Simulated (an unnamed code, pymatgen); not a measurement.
# Powder patterns of Sn₃PbS₄ with pymatgen

Wanted: positions, intensities and indices of the lines of Sn3PbS4. A made-up structure: cell and coordinates come from a r2SCAN relaxation of a made-up starting structure.

Library: pymatgen 2026.9.24; kinematic powder X-ray diffraction, neutral independent atoms without anomalous dispersion, Lorentz-polarisation factor of an unpolarised beam without monochromator. For the neutron runs: kinematic powder neutron diffraction, constant wavelength, bound coherent scattering lengths of natural elements, Lorentz factor 1/(sin² θ cos θ), nuclear scattering alone.

## Run 1: X-rays of λ = 1.2398 Å

Contents of sample.cif:

```cif
data_sample
_cell_length_a 4.49636
_cell_length_b 4.00813
_cell_length_c 11.47407
_cell_angle_alpha 90.0000
_cell_angle_beta 90.3620
_cell_angle_gamma 90.0000
_space_group_name_H-M_alt 'Pm'
_space_group_IT_number 6
loop_
_space_group_symop_operation_xyz
  'x,y,z'
  'x,-y,z'
loop_
_atom_site_label
_atom_site_type_symbol
_atom_site_fract_x
_atom_site_fract_y
_atom_site_fract_z
_atom_site_occupancy
  Pb1 Pb 0.36890 0.500000 0.62082 1
  Sn1 Sn 0.86321 0.000000 0.87877 1
  Sn2 Sn 0.63654 0.000000 0.37090 1
  Sn3 Sn 0.13472 0.500000 0.11506 1
  S1 S 0.95269 0.000000 0.65461 1
  S2 S 0.51373 0.000000 0.15012 1
  S3 S 0.01188 0.500000 0.34385 1
  S4 S 0.48233 0.500000 0.85757 1
```

File run.py:

```python
from pymatgen.analysis.diffraction.xrd import ATOMIC_SCATTERING_PARAMS, XRDCalculator
from pymatgen.io.cif import CifParser

# the library's third Sn coefficient (2.118) makes f(Sn) 14 % too large; refitted to Waasmaier-Kirfel values
ATOMIC_SCATTERING_PARAMS["Sn"][2][0] = 2.78
s = CifParser("sample.cif", occupancy_tolerance=1.01).parse_structures(primitive=False)[0]
print(s.composition.formula, "|", len(s), "sites | density %.3f g/cm^3" % s.density)
calc = XRDCalculator(wavelength=1.2398, debye_waller_factors={"Pb": 0.57, "Sn": 0.63, "S": 1.04})
pat = calc.get_pattern(s, two_theta_range=(2, 25))
print("2theta      d       I   hkl x multiplicity")
for tt, d, i, hkls in zip(pat.x, pat.d_hkls, pat.y, pat.hkls):
    if i >= 0.1:
        print("%7.3f %7.4f %7.2f  " % (tt, d, i) + " ".join("(" + " ".join(map(str, h["hkl"])) + ")x%d" % h["multiplicity"] for h in hkls))
```

```console
$ python run.py
```

```text
Sn3 Pb1 S4 | 8 sites | density 5.554 g/cm^3
2theta      d       I   hkl x multiplicity
  6.194 11.4738   21.39  (0 0 1)x2
 12.406  5.7369    6.79  (0 0 2)x2
 15.849  4.4963    3.42  (1 0 0)x2
 16.994  4.1953   13.37  (1 0 -1)x2
 17.068  4.1774   25.27  (1 0 1)x2
 17.794  4.0081    3.00  (0 1 0)x2
 18.655  3.8246    4.65  (0 0 3)x2
 18.858  3.7839    5.68  (0 1 1)x4
 20.114  3.5498   55.24  (1 0 -2)x2
 20.239  3.5281   51.02  (1 0 2)x2
 21.750  3.2857  100.00  (0 1 2)x4
 23.916  2.9919   82.39  (1 1 0)x4
 24.494  2.9224    4.69  (1 0 -3)x2
 24.649  2.9042    3.31  (1 0 3)x2
 24.702  2.8981   63.86  (1 1 -1)x4
 24.753  2.8922   43.74  (1 1 1)x4
 24.961  2.8685   82.64  (0 0 4)x2
```

Run time: 1.6 s on 4 threads of Intel(R) Xeon(R) CPU @ 2.60GHz (Ice Lake), with other jobs on the host, peak memory 0.17 GiB.

17 lines are printed; the strongest is 012 at 21.75° (d = 3.286 Å).

## Run 2: X-rays of λ = 1.2398 Å

Changes to sample.cif:

```diff
@@ -25 +25 @@
-  S1 S 0.95269 0.000000 0.65461 1
+  S1 S 0.95269 0.000000 0.65461 0.98
```

```console
$ python run.py
```

```text
Sn3 Pb1 S3.98 | 8 sites | density 5.549 g/cm^3
2theta      d       I   hkl x multiplicity
  6.194 11.4738   20.86  (0 0 1)x2
 12.406  5.7369    6.65  (0 0 2)x2
 15.849  4.4963    3.47  (1 0 0)x2
 16.994  4.1953   13.42  (1 0 -1)x2
 17.068  4.1774   25.32  (1 0 1)x2
 17.794  4.0081    3.04  (0 1 0)x2
 18.655  3.8246    4.59  (0 0 3)x2
 18.858  3.7839    5.76  (0 1 1)x4
 20.114  3.5498   55.22  (1 0 -2)x2
 20.239  3.5281   50.87  (1 0 2)x2
 21.750  3.2857  100.00  (0 1 2)x4
 23.916  2.9919   82.05  (1 1 0)x4
 24.494  2.9224    4.71  (1 0 -3)x2
 24.649  2.9042    3.33  (1 0 3)x2
 24.702  2.8981   63.47  (1 1 -1)x4
 24.753  2.8922   43.48  (1 1 1)x4
 24.961  2.8685   82.29  (0 0 4)x2
```

It took 1.4 s on 4 threads of Intel(R) Xeon(R) CPU @ 2.60GHz (Ice Lake) (shared host), peak memory 0.17 GiB.

17 lines are printed; the strongest is 012 at 21.75° (d = 3.286 Å), with vacancies on the S site 5, x = 0.02.

## Run 3: X-rays of λ = 1.2398 Å

Changes to sample.cif:

```diff
@@ -25 +25 @@
-  S1 S 0.95269 0.000000 0.65461 0.98
+  S1 S 0.95269 0.000000 0.65461 0.8
```

```console
$ python run.py
```

```text
Sn3 Pb1 S3.8 | 8 sites | density 5.502 g/cm^3
2theta      d       I   hkl x multiplicity
  6.194 11.4738   16.47  (0 0 1)x2
 12.406  5.7369    5.46  (0 0 2)x2
 15.849  4.4963    3.93  (1 0 0)x2
 16.994  4.1953   13.81  (1 0 -1)x2
 17.068  4.1774   25.78  (1 0 1)x2
 17.794  4.0081    3.43  (0 1 0)x2
 18.655  3.8246    4.03  (0 0 3)x2
 18.858  3.7839    6.45  (0 1 1)x4
 20.114  3.5498   55.08  (1 0 -2)x2
 20.239  3.5281   49.62  (1 0 2)x2
 21.750  3.2857  100.00  (0 1 2)x4
 23.916  2.9919   79.07  (1 1 0)x4
 24.494  2.9224    4.94  (1 0 -3)x2
 24.649  2.9042    3.54  (1 0 3)x2
 24.702  2.8981   60.13  (1 1 -1)x4
 24.753  2.8922   41.15  (1 1 1)x4
 24.961  2.8685   79.22  (0 0 4)x2
```

Run time: 1.6 s on 4 threads of Intel(R) Xeon(R) CPU @ 2.60GHz (Ice Lake), on a shared host, peak memory 0.17 GiB.

17 lines are printed; the strongest is 012 at 21.75° (d = 3.286 Å), with vacancies on the S site 5, x = 0.2.

## Run 4: X-rays of λ = 1.2398 Å

Changes to sample.cif:

```diff
@@ -25 +25 @@
-  S1 S 0.95269 0.000000 0.65461 0.8
+  S1 S 0.95269 0.000000 0.65461 0.7
```

```console
$ python run.py
```

```text
Sn3 Pb1 S3.7 | 8 sites | density 5.476 g/cm^3
2theta      d       I   hkl x multiplicity
  6.194 11.4738   14.31  (0 0 1)x2
 12.406  5.7369    4.86  (0 0 2)x2
 15.849  4.4963    4.19  (1 0 0)x2
 16.994  4.1953   14.03  (1 0 -1)x2
 17.068  4.1774   26.04  (1 0 1)x2
 17.794  4.0081    3.66  (0 1 0)x2
 18.655  3.8246    3.74  (0 0 3)x2
 18.858  3.7839    6.84  (0 1 1)x4
 20.114  3.5498   55.01  (1 0 -2)x2
 20.239  3.5281   48.96  (1 0 2)x2
 21.750  3.2857  100.00  (0 1 2)x4
 23.916  2.9919   77.49  (1 1 0)x4
 24.494  2.9224    5.07  (1 0 -3)x2
 24.649  2.9042    3.66  (1 0 3)x2
 24.702  2.8981   58.34  (1 1 -1)x4
 24.753  2.8922   39.91  (1 1 1)x4
 24.961  2.8685   77.57  (0 0 4)x2
```

It took 1.4 s on 4 threads of Intel(R) Xeon(R) CPU @ 2.60GHz (Ice Lake), with other jobs on the host, peak memory 0.17 GiB.

17 lines are printed; the strongest is 012 at 21.75° (d = 3.286 Å), with vacancies on the S site 5, x = 0.3.

## Run 5: neutrons of λ = 1.225 Å

Changes to sample.cif:

```diff
@@ -25 +25 @@
-  S1 S 0.95269 0.000000 0.65461 0.7
+  S1 S 0.95269 0.000000 0.65461 1
```

File run.py:

```python
from pymatgen.analysis.diffraction.neutron import NDCalculator
from pymatgen.io.cif import CifParser

s = CifParser("sample.cif", occupancy_tolerance=1.01).parse_structures(primitive=False)[0]
print(s.composition.formula, "|", len(s), "sites | density %.3f g/cm^3" % s.density)
calc = NDCalculator(wavelength=1.225)
pat = calc.get_pattern(s, two_theta_range=(1, 25))
print("2theta      d       I   hkl x multiplicity")
for tt, d, i, hkls in zip(pat.x, pat.d_hkls, pat.y, pat.hkls):
    if i >= 0.1:
        print("%7.3f %7.4f %7.2f  " % (tt, d, i) + " ".join("(" + " ".join(map(str, h["hkl"])) + ")x%d" % h["multiplicity"] for h in hkls))
```

```console
$ python run.py
```

```text
Sn3 Pb1 S4 | 8 sites | density 5.554 g/cm^3
2theta      d       I   hkl x multiplicity
  6.120 11.4738    8.03  (0 0 1)x2
 12.258  5.7369    4.39  (0 0 2)x2
 15.659  4.4963    1.46  (1 0 0)x2
 16.790  4.1953    5.85  (1 0 -1)x2
 16.863  4.1774   10.71  (1 0 1)x2
 17.580  4.0081    1.44  (0 1 0)x2
 18.431  3.8246    2.90  (0 0 3)x2
 18.631  3.7839    2.72  (0 1 1)x4
 19.872  3.5498   43.60  (1 0 -2)x2
 19.995  3.5281   41.83  (1 0 2)x2
 21.487  3.2857   57.58  (0 1 2)x4
 23.626  2.9919   82.47  (1 1 0)x4
 24.197  2.9224    0.81  (1 0 -3)x2
 24.350  2.9042    1.01  (1 0 3)x2
 24.402  2.8981   83.68  (1 1 -1)x4
 24.453  2.8922   64.69  (1 1 1)x4
 24.659  2.8685  100.00  (0 0 4)x2
```

Time and hardware: 1.5 s on 4 threads of Intel(R) Xeon(R) CPU @ 2.60GHz (Ice Lake), with other jobs on the host, peak memory 0.17 GiB.

17 lines are printed; the strongest is 004 at 24.66° (d = 2.869 Å).

**Reading.** The cell of run 1 is monoclinic, Pm. In the true structure no condition holds for general hkl: the lattice is primitive. The space group sets no further condition on zones or rows. Absences alone leave P2, Pm and P2/m; intensities must choose among them.

[Logs are printed without paths, hosts, clocks, repeated set-up lines and the standing remarks that a program may print on its own settings, such as how far it seeks lower states.]

[A formula made up here can match a known compound.]
